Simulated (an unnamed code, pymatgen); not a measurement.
## What cell gives these lines?

The list is the powder pattern of one crystalline phase, taken with Mo Kα (mean) X-rays, λ = 0.71073 Å. Its formula is EuIn2N2. Its calculated density is 6.89 g/cm³.

Simulated with pymatgen: kinematic powder X-ray diffraction, neutral independent atoms without anomalous dispersion, Lorentz-polarisation factor of an unpolarised beam without monochromator; no thermal factor. Listed are lines of intensity 1 or more between 0° and 30°.

2θ in degrees (relative intensity): 7.005 (20), 10.499 (66), 14.005 (1.3), 14.016 (1.3), 14.036 (60), 14.458 (55), 15.675 (100), 15.685 (100), 19.864 (62), 19.878 (3.8), 19.886 (3.8), 20.203 (17), 21.087 (4.6), 22.511 (10), 22.525 (10), 24.405 (55), 24.649 (12), 24.662 (12), 25.431 (29), 25.438 (29), 26.659 (5.6), 28.225 (11), 28.248 (11), 28.288 (10), 28.475 (6.3), 28.487 (6.3)

Find the lattice, the cell and the symmetry.

A cell with orthorhombic axes accounts for every line: 1/d² = h²/a² + k²/b² + l²/c². Least squares over the listed lines gives 1/a² = 0.029471, 1/b² = 0.029423 and 1/c² = 0.007388 Å⁻².

| 2θ (°) | 1/d² obs | hkl | 1/d² calc |
| --- | --- | --- | --- |
| 7.005 | 0.02955 | 002 | 0.02955 |
| 10.499 | 0.06629 | 111 | 0.06628 |
| 14.005 | 0.11769 | 020 | 0.11769 |
| 14.016 | 0.11788 | 200 | 0.11788 |
| 14.036 | 0.11821 | 004 | 0.11821 |
| 14.458 | 0.12539 | 113 | 0.12539 |
| 15.675 | 0.14725 | 022 | 0.14725 |
| 15.685 | 0.14743 | 202 | 0.14743 |
| 19.864 | 0.23557 | 220 | 0.23558 |
| 19.878 | 0.23590 | 024 | 0.23590 |
| 19.886 | 0.23609 | 204 | 0.23609 |
| 20.203 | 0.24360 | 115 | 0.24359 |
| 21.087 | 0.26514 | 222 | 0.26513 |
| 22.511 | 0.30168 | 131 | 0.30167 |

(The table shows the first 14 lines; the rest index alike.) Cell: a = 5.8251 Å, b = 5.8298 Å, c = 11.6342 Å; volume 395.1 Å³. The axes may be named in another order, which changes the symbols below.

All indices obey h, k, l all odd or all even, so the lattice is face-centred (F). The space group sets no further condition on zones or rows. Absences alone leave F222, F2mm, Fm2m, Fmm2 and Fmmm; intensities must choose among them.

Z = ρV/(1.6605 M) = 6.89 × 395.1/(1.6605 × 409.61) = 4.00, so Z = 4.

The structure behind the pattern is EuIn2N2 in Fmmm (no. 69):

| site | atom | x | y | z |
| --- | --- | --- | --- | --- |
| 4a | Eu | 0 | 0 | 0 |
| 8f | In | 3/4 | 3/4 | 1/4 |
| 8i | N | 1/2 | 0 | 0.1468 |

The structure is made up (other elements in a known structure type) and was relaxed with DFT (PBE) in that symmetry; it need not be stable.

Run times and hardware (EuIn2N2), all on 4 threads of Intel Xeon Platinum 8488C (Sapphire Rapids), shared host:

| program | run | level | atoms | k-mesh | cutoff | wall time |
| --- | --- | --- | --- | --- | --- | --- |
| pymatgen | X-ray powder pattern | – | – | – | – | 1.3 s |
| unnamed code | cell relaxation | PBE, spin-polarised | 5 | 7×7×7 | 420 eV | 52 s |

[A formula made up here can match a known compound.]
